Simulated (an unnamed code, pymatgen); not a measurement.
## An unknown phase: cell and symmetry from its lines

Radiation: neutrons of λ = 1 Å. One phase. Its formula is ZrCoCl6.

Calculated pattern (pymatgen): kinematic powder neutron diffraction, constant wavelength, bound coherent scattering lengths of natural elements, Lorentz factor 1/(sin² θ cos θ), nuclear scattering alone, isotropic B of 1.17 Å² (Zr), 1.11 Å² (Co) and 1.63 Å² (Cl). Listed are all lines between 1° and 50°.

| 2θ (°) | d (Å) | I |
| --- | --- | --- |
| 10.317 | 5.5608 | 1.8 |
| 11.919 | 4.8158 | 80.7 |
| 16.887 | 3.4053 | 8.2 |
| 19.829 | 2.9040 | 3.6 |
| 20.720 | 2.7804 | 91.8 |
| 23.969 | 2.4079 | 100.0 |
| 26.157 | 2.2096 | 3.7 |
| 26.849 | 2.1537 | 57.8 |
| 29.467 | 1.9660 | 4.8 |
| 31.298 | 1.8536 | 1.4 |
| 34.155 | 1.7026 | 89.2 |
| 35.771 | 1.6280 | 0.8 |
| 36.296 | 1.6053 | 36.1 |
| 38.334 | 1.5229 | 2.3 |
| 39.804 | 1.4688 | 0.8 |
| 40.284 | 1.4520 | 57.9 |
| 42.159 | 1.3902 | 35.4 |
| 43.521 | 1.3487 | 1.1 |
| 43.968 | 1.3357 | 18.3 |
| 45.720 | 1.2871 | 2.8 |
| 47.000 | 1.2539 | 3.1 |
| 49.077 | 1.2039 | 17.8 |

Find the lattice, the cell and the symmetry.

Take 1/d² = (2 sin θ/λ)² for each line. The values are whole multiples N of one number, 0.010780 Å⁻², so the metric is cubic with N = h² + k² + l².

```
2θ (°)  1/d² (Å⁻²)   N       hkl  a = d√N (Å)
10.317     0.03234   3       111       9.6320
11.919     0.04312   4       200       9.6315
16.887     0.08624   8       220       9.6314
19.829     0.11858  11       311       9.6314
20.720     0.12936  12       222       9.6315
23.969     0.17247  16       400       9.6317
26.157     0.20482  19       331       9.6314
26.849     0.21560  20       420       9.6314
29.467     0.25872  24       422       9.6314
31.298     0.29105  27  333, 511       9.6317
34.155     0.34496  32       440       9.6315
35.771     0.37728  35       531       9.6317
36.296     0.38806  36  442, 600       9.6317
38.334     0.43118  40       620       9.6316
39.804     0.46352  43       533       9.6316
40.284     0.47430  44       622       9.6316
42.159     0.51743  48       444       9.6315
43.521     0.54976  51  711, 551       9.6316
43.968     0.56054  52       640       9.6316
45.720     0.60367  56       642       9.6315
47.000     0.63600  59  731, 553       9.6316
49.077     0.68991  64       800       9.6315
```

Cell: a = 9.6316 Å; volume 893.5 Å³.

All indices obey h, k, l all odd or all even, so the lattice is face-centred (F). The space group sets no further condition on zones or rows. Absences alone leave F23, Fm-3, F432, F-43m and Fm-3m; intensities must choose among them.

In the model, 4 formula units of ZrCoCl6 fill the cell, 27.9 Å³ a site, density 2.70 g/cm³.

Structure used (ZrCoCl6, Fm-3m (no. 225)):

| site | atom | x | y | z |
| --- | --- | --- | --- | --- |
| 4b | Zr | 1/2 | 0 | 0 |
| 4a | Co | 0 | 0 | 0 |
| 24e | Cl | 0 | 0 | 0.7539 |

A made-up structure: cell and coordinates come from a PBEsol relaxation of a made-up starting structure.

What the underlying runs cost (ZrCoCl6), all on 4 threads of Arm Neoverse V2, shared host:

| program | run | level | atoms | k-mesh | cutoff | wall time |
| --- | --- | --- | --- | --- | --- | --- |
| pymatgen | neutron powder pattern | – | – | – | – | 1.4 s |
| unnamed code | cell relaxation | PBEsol, spin-polarised | 8 | 5×5×5 | 420 eV | 21 s |

[Logs are printed without paths, hosts, clocks, repeated set-up lines and the standing remarks that a program may print on its own settings, such as how far it seeks lower states.]

[A formula made up here can match a known compound.]
